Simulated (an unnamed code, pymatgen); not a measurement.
**An unknown phase: cell and symmetry from its lines**

Radiation: X-rays of λ = 0.4592 Å. One phase. Its formula is CaMg2H5. Its calculated density is 1.54 g/cm³.

The pattern is calculated, not measured: kinematic powder X-ray diffraction, neutral independent atoms without anomalous dispersion, Lorentz-polarisation factor of an unpolarised beam without monochromator (pymatgen; no thermal factor). Listed are lines of intensity 0.1 or more between 1° and 25°, the first 20.

| 2θ (°) | d (Å) | I |
| --- | --- | --- |
| 3.303 | 7.9660 | 62.3 |
| 6.609 | 3.9830 | 0.7 |
| 7.381 | 3.5673 | 1.6 |
| 8.088 | 3.2557 | 58.9 |
| 9.913 | 2.6573 | 100.0 |
| 9.921 | 2.6553 | 15.8 |
| 10.445 | 2.5224 | 45.1 |
| 10.958 | 2.4048 | 9.5 |
| 12.376 | 2.1300 | 0.7 |
| 13.241 | 1.9915 | 9.0 |
| 14.425 | 1.8288 | 26.3 |
| 14.792 | 1.7836 | 20.2 |
| 15.160 | 1.7405 | 4.1 |
| 15.175 | 1.7389 | 0.1 |
| 16.217 | 1.6279 | 0.2 |
| 16.550 | 1.5953 | 0.4 |
| 16.881 | 1.5643 | 14.7 |
| 16.894 | 1.5631 | 15.8 |
| 17.838 | 1.4810 | 36.3 |
| 17.842 | 1.4806 | 11.6 |

Find the lattice, the cell and the symmetry.

The lines index on tetragonal axes, where 1/d² = (h² + k²)/a² + l²/c². Least squares over the listed lines gives 1/a² = 0.078586 and 1/c² = 0.015759 Å⁻².

| 2θ (°) | 1/d² obs | hkl | 1/d² calc |
| --- | --- | --- | --- |
| 3.303 | 0.01576 | 001 | 0.01576 |
| 6.609 | 0.06303 | 002 | 0.06304 |
| 7.381 | 0.07859 | 100 | 0.07859 |
| 8.088 | 0.09434 | 101 | 0.09434 |
| 9.913 | 0.14160 | 102 | 0.14162 |
| 9.921 | 0.14183 | 003 | 0.14183 |
| 10.445 | 0.15717 | 110 | 0.15717 |
| 10.958 | 0.17294 | 111 | 0.17293 |
| 12.376 | 0.22041 | 103 | 0.22042 |
| 13.241 | 0.25215 | 004 | 0.25214 |
| 14.425 | 0.29901 | 113 | 0.29900 |
| 14.792 | 0.31433 | 200 | 0.31434 |
| 15.160 | 0.33008 | 201 | 0.33010 |
| 15.175 | 0.33073 | 104 | 0.33073 |
| 16.217 | 0.37739 | 202 | 0.37738 |
| 16.550 | 0.39294 | 210 | 0.39293 |
| 16.881 | 0.40870 | 211 | 0.40869 |
| 16.894 | 0.40932 | 114 | 0.40931 |
| 17.838 | 0.45597 | 212 | 0.45596 |
| 17.842 | 0.45617 | 203 | 0.45617 |

Cell: a = 3.567 Å, c = 7.966 Å; volume 101.4 Å³.

In the true structure no condition holds for general hkl: the lattice is primitive. The space group sets no further condition on zones or rows. Absences alone leave P4, P-4, P4/m, P422, P4mm, P-42m, P-4m2 and P4/mmm; intensities must choose among them.

Z = ρV/(1.6605 M) = 1.54 × 101.4/(1.6605 × 93.73) = 1.00, so Z = 1.

Structure used (CaMg₂H₅, P4/mmm (no. 123)):

| site | atom | x | y | z |
| --- | --- | --- | --- | --- |
| 1a | Ca | 0 | 0 | 0 |
| 2h | Mg | 1/2 | 1/2 | 0.7163 |
| 4i | H | 1/2 | 0 | 0.7966 |
| 1c | H | 1/2 | 1/2 | 0 |

A made-up structure: cell and coordinates come from a PBE relaxation of a made-up starting structure.

Measured cost of the runs behind these results (CaMg2H5), all on 4 threads of Arm Neoverse V2, shared host:

| program | run | level | atoms | k-mesh | cutoff | wall time |
| --- | --- | --- | --- | --- | --- | --- |
| pymatgen | X-ray powder pattern | – | – | – | – | 1.1 s |
| unnamed code | cell relaxation | PBE | 8 | 7×7×4 | 420 eV | 5.7 s |

[A formula made up here can match a known compound.]
